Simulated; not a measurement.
# A defect in a wire: armchair BN nanoribbon (N = 3, H edges), P in place of one edge or surface N

Aim: how much does this defect scatter, and at which energies?

Main program and level: unnamed code; DFT PBE, plane waves, PAW; relaxation of a wire's period, in the first sound run; inputs show where later runs differ.

Report form: the programs' logs are mostly left out.

### 1. The starting structure

The cell holds 10 atoms: 3 B, 3 N and 4 H. Cell: a = 11.503 Å, b = 7.000 Å, c = 4.350 Å, α = 90.0°, β = 90.0°, γ = 90.0°. Vacuum lies along a and b. The structure's axis is c.

### 2. Relaxation of atoms and period

Band widths follow the bond lengths, so the wire is relaxed first. The atoms and the third cell vector are free; the box across stays fixed as vacuum. A Fermi-Dirac smearing is set since the result may be a metal. The pressure printed is a third of the stress's trace over the whole box, vacuum included; only the stress along the axis is relaxed.

input.yaml

```yaml
crystal:
  lattice:
    - [11.503, 0.0, 0.0]
    - [0.0, 7.0, 0.0]
    - [0.0, 0.0, 4.35]
  atoms:
    - { symbol: B, position: [0.390848406, 0.5, 0.0] }
    - { symbol: B, position: [0.609180465, 0.5, 0.0] }
    - { symbol: "N", position: [0.390848406, 0.5, 0.333333333] }
    - { symbol: "N", position: [0.609180465, 0.5, 0.333333333] }
    - { symbol: H, position: [0.314055751, 0.5, 0.450574713] }
    - { symbol: H, position: [0.68597312, 0.5, 0.450574713] }
    - { symbol: B, position: [0.500014435, 0.5, 0.5] }
    - { symbol: "N", position: [0.500014435, 0.5, 0.833333333] }
    - { symbol: H, position: [0.304268452, 0.5, 0.867816092] }
    - { symbol: H, position: [0.695760419, 0.5, 0.867816092] }
kpoints:
  mp_grid: { grid: [1, 1, 19] }
scf:
  occupations: { method: fermi_dirac, width: 0.05 }
hamiltonian:
  xc: pbe
relax:
  cell: { fix: [a, b, alpha, beta, gamma] }
  max_steps: 60
```

Launch:

```bash
$ dft run input.yaml --threads 4 --pin off --max-ram 16384MiB --backend cpu --events-out ev --progress --plain --runs-dir out
```

Wall time 11 s (4 threads of Arm Neoverse V1, shared host); peak memory 0.56 GiB; 39 s of CPU time.

Step by step:

```
step  energy less that of the first step (eV)  largest force component (eV/Å)  pressure (GPa)  volume (Å³)
   1                                   0.0000                          1.5411            0.12       350.27
   2                                  -0.1816                          0.5535           -0.01       355.29
   3                                  -0.2008                          0.0495            0.04       356.02
   4                                  -0.2008                          0.0166            0.01       356.15
   5                                  -0.2008                          0.0025            0.01       356.17
  6*                                  -0.2055                          0.0034            0.03       356.17
```

Relaxation steps marked * repeat the geometry before them on a plane-wave basis chosen anew for their cell, so energy and pressure can jump there.

The run keeps the 4 symmetry operations that it works with, so distortions that break them were not tested.

| cell as run | before | after | change |
| --- | --- | --- | --- |
| c (Å) | 4.350 | 4.423 | +1.7 % |

The atoms that moved most (Å, along periodic axes as changes of fractional coordinates times the final cell, across vacuum about the mean position):

```csv
atom,dx,dy,dz,length
H9,-0.060,0.000,0.056,0.082
H10,0.060,0.000,0.056,0.082
H6,-0.042,0.000,-0.055,0.070
H5,0.042,0.000,-0.055,0.070
N4,-0.045,0.000,-0.032,0.055
N3,0.045,0.000,-0.032,0.055
B2,-0.016,0.000,0.022,0.027
B1,0.016,0.000,0.022,0.027
```

Numbers from this step:

```yaml
cell_length_along_the_wire: 4.423 Å
```

The cell's length comes to 4.423 Å with spin left out.

### 3. The wire at its relaxed period

This step: DFT PBE, plane waves, PAW; channels and complex bands of a perfect wire.

At the relaxed period the Bloch states of the perfect wire are found at each energy: those that move forward count the open channels, and those that decay describe how a disturbance dies away inside the wire itself. An energy step of 0.035 eV is under the 0.039 eV that the program asks for its thermal average at 300 K.

input.yaml

```yaml
crystal:
  lattice:
    - [11.503, 0.0, 0.0]
    - [0.0, 7.0, 0.0]
    - [0.0, 0.0, 4.4233325404]
  atoms:
    - { symbol: B, position: [0.392216367, 0.5, 0.004912244] }
    - { symbol: B, position: [0.607812504, 0.5, 0.004912244] }
    - { symbol: "N", position: [0.394732739, 0.5, 0.326165498] }
    - { symbol: "N", position: [0.605296131, 0.5, 0.326165498] }
    - { symbol: H, position: [0.317739694, 0.5, 0.438110253] }
    - { symbol: H, position: [0.682289177, 0.5, 0.438110253] }
    - { symbol: B, position: [0.500014435, 0.5, 0.502744501] }
    - { symbol: "N", position: [0.500014435, 0.5, 0.834653632] }
    - { symbol: H, position: [0.29903744, 0.5, 0.880503743] }
    - { symbol: H, position: [0.700991431, 0.5, 0.880503743] }
kpoints:
  mp_grid: { grid: [1, 1, 19] }
scf:
  occupations: { method: fermi_dirac, width: 0.05 }
hamiltonian:
  xc: pbe
output:
  transmission:
    e_range: [-1.26, 1.26]
    de: 0.035
    kmesh: [1, 1]
    reduced_basis: true
    leads: [[0, 0]]
basis:
  ecutwfc: "350 eV"
```

Elapsed: 62 s, on 4 threads; peak memory 0.65 GiB; 3.2 min of CPU time.

This step gave:

- channels at the energy nearest the Fermi level, one spin: 0
- slowest decay in the lead at the energy nearest the Fermi level: 0.3476 Å⁻¹
- band gap: 4.638 eV

The open channels of the lead, one spin stays at 0 for energy from -1.26 to 1.26 eV.

The slowest values at each energy, most degenerate partners merged, listed up to 1.5 1/Å. Im kz of the slowest decaying states against energy, zero at the Fermi level:

```
energy (eV)  decay 1 (Å⁻¹)  decay 2 (Å⁻¹)  decay 3 (Å⁻¹)  decay 4 (Å⁻¹)
      -1.26          0.295          0.537          0.539          0.591
      -1.16          0.304          0.540          0.544          0.593
      -1.05          0.312          0.543          0.550          0.594
      -0.94          0.319          0.545          0.554          0.595
      -0.84          0.325          0.547          0.559          0.597
      -0.77          0.329          0.548          0.562          0.597
      -0.67          0.334          0.550          0.566          0.598
      -0.56          0.338          0.551          0.569          0.599
      -0.46          0.341          0.553          0.572          0.599
      -0.35          0.344          0.554          0.575          0.600
      -0.24          0.346          0.554          0.578          0.600
      -0.14          0.347          0.555          0.580          0.600
      -0.04          0.348          0.555          0.582          0.600
       0.00          0.348          0.555          0.583          0.600
       0.04          0.348          0.555          0.583          0.599
       0.14          0.347          0.555          0.585          0.599
       0.24          0.346          0.555          0.586          0.599
       0.35          0.344          0.554          0.587          0.592
       0.46          0.342          0.554          0.583          0.588
       0.56          0.338          0.553          0.574          0.589
       0.67          0.334          0.552          0.564          0.589
       0.77          0.330          0.550          0.553          0.589
       0.84          0.326          0.546          0.549          0.589
       0.94          0.320          0.534          0.547          0.589
       1.05          0.313          0.521          0.545          0.588
       1.16          0.305          0.508          0.543          0.587
       1.26          0.296          0.493          0.541          0.585
```

By hand: a barrier of this wire, of length L, would pass T ∝ exp(−2κL) at this energy; with κ = 0.348 Å⁻¹ one decade takes ln 10 / (2κ) = 3.31 Å.

At the computed energy nearest the Fermi level there are 0 channels a spin; the gap is 4.64 eV.

### 4. Relaxing the junction

This step: DFT PBE, plane waves, PAW; relaxation of a junction in a wire, ends held.

System of this step: armchair BN nanoribbon (N = 3, H edges), P in place of one edge or surface N. The cell holds 70 atoms: 21 B, 20 N, 28 H and 1 P. Cell: a = 11.503 Å, b = 7.000 Å, c = 30.963 Å, α = 90.0°, β = 90.0°, γ = 90.0°. Regions: held atoms, 40 atoms (12 B, 12 N and 16 H); free atoms, 30 atoms (9 B, 8 N, 12 H and 1 P). Vacuum lies along a and b. The structure's axis is c.

30 atoms at the defect are free to relax, while 40 stay where the perfect wire has them, so that the ends still repeat as a lead. The cutoff is set under the files' recommended one to save time.

input.yaml

```yaml
crystal:
  lattice:
    - [11.503, 0.0, 0.0]
    - [0.0, 7.0, 0.0]
    - [0.0, 0.0, 30.9633277827]
  atoms:
    - { symbol: B, position: [0.392216367, 0.5, 0.000701749] }
    - { symbol: B, position: [0.607812504, 0.5, 0.000701749] }
    - { symbol: "N", position: [0.394732739, 0.5, 0.046595071] }
    - { symbol: "N", position: [0.605296131, 0.5, 0.046595071] }
    - { symbol: H, position: [0.317739694, 0.5, 0.062587179] }
    - { symbol: H, position: [0.682289177, 0.5, 0.062587179] }
    - { symbol: B, position: [0.500014435, 0.5, 0.071820643] }
    - { symbol: "N", position: [0.500014435, 0.5, 0.119236233] }
    - { symbol: H, position: [0.29903744, 0.5, 0.125786249] }
    - { symbol: H, position: [0.700991431, 0.5, 0.125786249] }
    - { symbol: B, position: [0.392216367, 0.5, 0.143558892] }
    - { symbol: B, position: [0.607812504, 0.5, 0.143558892] }
    - { symbol: "N", position: [0.394732739, 0.5, 0.189452214] }
    - { symbol: "N", position: [0.605296131, 0.5, 0.189452214] }
    - { symbol: H, position: [0.317739694, 0.5, 0.205444322] }
    - { symbol: H, position: [0.682289177, 0.5, 0.205444322] }
    - { symbol: B, position: [0.500014435, 0.5, 0.214677786] }
    - { symbol: "N", position: [0.500014435, 0.5, 0.262093376] }
    - { symbol: H, position: [0.29903744, 0.5, 0.268643392] }
    - { symbol: H, position: [0.700991431, 0.5, 0.268643392] }
    - { symbol: B, position: [0.392216367, 0.5, 0.286416035] }
    - { symbol: B, position: [0.607812504, 0.5, 0.286416035] }
    - { symbol: "N", position: [0.394732739, 0.5, 0.332309357] }
    - { symbol: "N", position: [0.605296131, 0.5, 0.332309357] }
    - { symbol: H, position: [0.317739694, 0.5, 0.348301465] }
    - { symbol: H, position: [0.682289177, 0.5, 0.348301465] }
    - { symbol: B, position: [0.500014435, 0.5, 0.357534929] }
    - { symbol: "N", position: [0.500014435, 0.5, 0.404950519] }
    - { symbol: H, position: [0.29903744, 0.5, 0.411500535] }
    - { symbol: H, position: [0.700991431, 0.5, 0.411500535] }
    - { symbol: B, position: [0.392216367, 0.5, 0.429273178] }
    - { symbol: B, position: [0.607812504, 0.5, 0.429273178] }
    - { symbol: P, position: [0.394732739, 0.571428571, 0.4751665], spin: 0.3 }
    - { symbol: "N", position: [0.605296131, 0.5, 0.4751665] }
    - { symbol: H, position: [0.317739694, 0.5, 0.491158608] }
    - { symbol: H, position: [0.682289177, 0.5, 0.491158608] }
    - { symbol: B, position: [0.500014435, 0.5, 0.500392072] }
    - { symbol: "N", position: [0.500014435, 0.5, 0.547807662] }
    - { symbol: H, position: [0.29903744, 0.5, 0.554357678] }
    - { symbol: H, position: [0.700991431, 0.5, 0.554357678] }
    - { symbol: B, position: [0.392216367, 0.5, 0.572130321] }
    - { symbol: B, position: [0.607812504, 0.5, 0.572130321] }
    - { symbol: "N", position: [0.394732739, 0.5, 0.618023643] }
    - { symbol: "N", position: [0.605296131, 0.5, 0.618023643] }
    - { symbol: H, position: [0.317739694, 0.5, 0.63401575] }
    - { symbol: H, position: [0.682289177, 0.5, 0.63401575] }
    - { symbol: B, position: [0.500014435, 0.5, 0.643249214] }
    - { symbol: "N", position: [0.500014435, 0.5, 0.690664805] }
    - { symbol: H, position: [0.29903744, 0.5, 0.69721482] }
    - { symbol: H, position: [0.700991431, 0.5, 0.69721482] }
    - { symbol: B, position: [0.392216367, 0.5, 0.714987463] }
    - { symbol: B, position: [0.607812504, 0.5, 0.714987463] }
    - { symbol: "N", position: [0.394732739, 0.5, 0.760880785] }
    - { symbol: "N", position: [0.605296131, 0.5, 0.760880785] }
    - { symbol: H, position: [0.317739694, 0.5, 0.776872893] }
    - { symbol: H, position: [0.682289177, 0.5, 0.776872893] }
    - { symbol: B, position: [0.500014435, 0.5, 0.786106357] }
    - { symbol: "N", position: [0.500014435, 0.5, 0.833521947] }
    - { symbol: H, position: [0.29903744, 0.5, 0.840071963] }
    - { symbol: H, position: [0.700991431, 0.5, 0.840071963] }
    - { symbol: B, position: [0.392216367, 0.5, 0.857844606] }
    - { symbol: B, position: [0.607812504, 0.5, 0.857844606] }
    - { symbol: "N", position: [0.394732739, 0.5, 0.903737928] }
    - { symbol: "N", position: [0.605296131, 0.5, 0.903737928] }
    - { symbol: H, position: [0.317739694, 0.5, 0.919730036] }
    - { symbol: H, position: [0.682289177, 0.5, 0.919730036] }
    - { symbol: B, position: [0.500014435, 0.5, 0.9289635] }
    - { symbol: "N", position: [0.500014435, 0.5, 0.97637909] }
    - { symbol: H, position: [0.29903744, 0.5, 0.982929106] }
    - { symbol: H, position: [0.700991431, 0.5, 0.982929106] }
magnetization:
  spin_polarized: true
kpoints:
  mp_grid: { grid: [1, 1, 1] }
scf:
  occupations: { method: fermi_dirac, width: 0.1 }
hamiltonian:
  xc: pbe
relax:
  constraints:
    - { sites: [0, 1, 2, 3, 4, 5, 6, 7, 8, 9, 10, 11, 12, 13, 14, 15, 16, 17, 18, 19, 50, 51, 52, 53, 54, 55, 56, 57, 58, 59, 60, 61, 62, 63, 64, 65, 66, 67, 68, 69] }
  f_tol: 0.06
  max_steps: 35
basis:
  ecutwfc: "350 eV"
```

Run time: 7.2 min. Hardware: 4 threads; peak memory 2.2 GiB.

The steps of the relaxation (22 of 27):

```csv
step,energy less that of the first step (eV),largest force component (eV/Å)
1,0.0000,14.4654
2,-3.9687,6.6475
3,-5.4734,1.9373
5,-5.9375,0.3730
6,-5.9707,0.1528
7,-5.9840,0.0980
8,-5.9930,0.0655
10,-6.0227,0.0782
11,-6.0373,0.1241
12,-6.0465,0.1643
13,-6.0578,0.1113
15,-6.0693,0.1714
16,-6.0755,0.1558
17,-6.0851,0.2020
18,-6.0880,0.2673
20,-6.1019,0.1393
21,-6.1067,0.0633
22,-6.1102,0.0455
23,-6.1135,0.1088
25,-6.1179,0.0507
26,-6.1187,0.0411
27,-6.1189,0.0442
```

The atoms that moved most (Å):

| atom | dx | dy | dz | length |
| --- | --- | --- | --- | --- |
| H35 | -0.047 | 2.485 | -0.006 | 2.485 |
| H29 | 0.391 | 1.952 | -0.469 | 2.046 |
| P33 | 0.379 | 1.818 | -0.016 | 1.857 |
| H39 | 0.306 | 1.648 | 0.174 | 1.685 |
| B31 | 0.223 | 1.586 | -0.313 | 1.632 |
| H45 | 0.197 | 1.094 | 0.141 | 1.121 |
| B41 | 0.170 | 1.091 | 0.128 | 1.111 |
| B37 | 0.101 | 0.927 | 0.117 | 0.940 |

The largest force component on a free atom ends at 0.044 eV/Å, under the limit of 0.06. P ends nearest to H at 1.42 Å, B at 1.88 Å and B at 1.91 Å. 6 atoms of the wire itself, hydrogen apart, moved by over 0.45 Å, up to 1.63 Å.

(Continued in part 2 of 2.)

[Logs are printed without paths, hosts, clocks, repeated set-up lines and the standing remarks that a program may print on its own settings, such as how far it seeks lower states.]

[Hosts, paths, dates, database ids (printed as entryN), source tags and the programs' standing remarks are cut or masked in the printed files.]
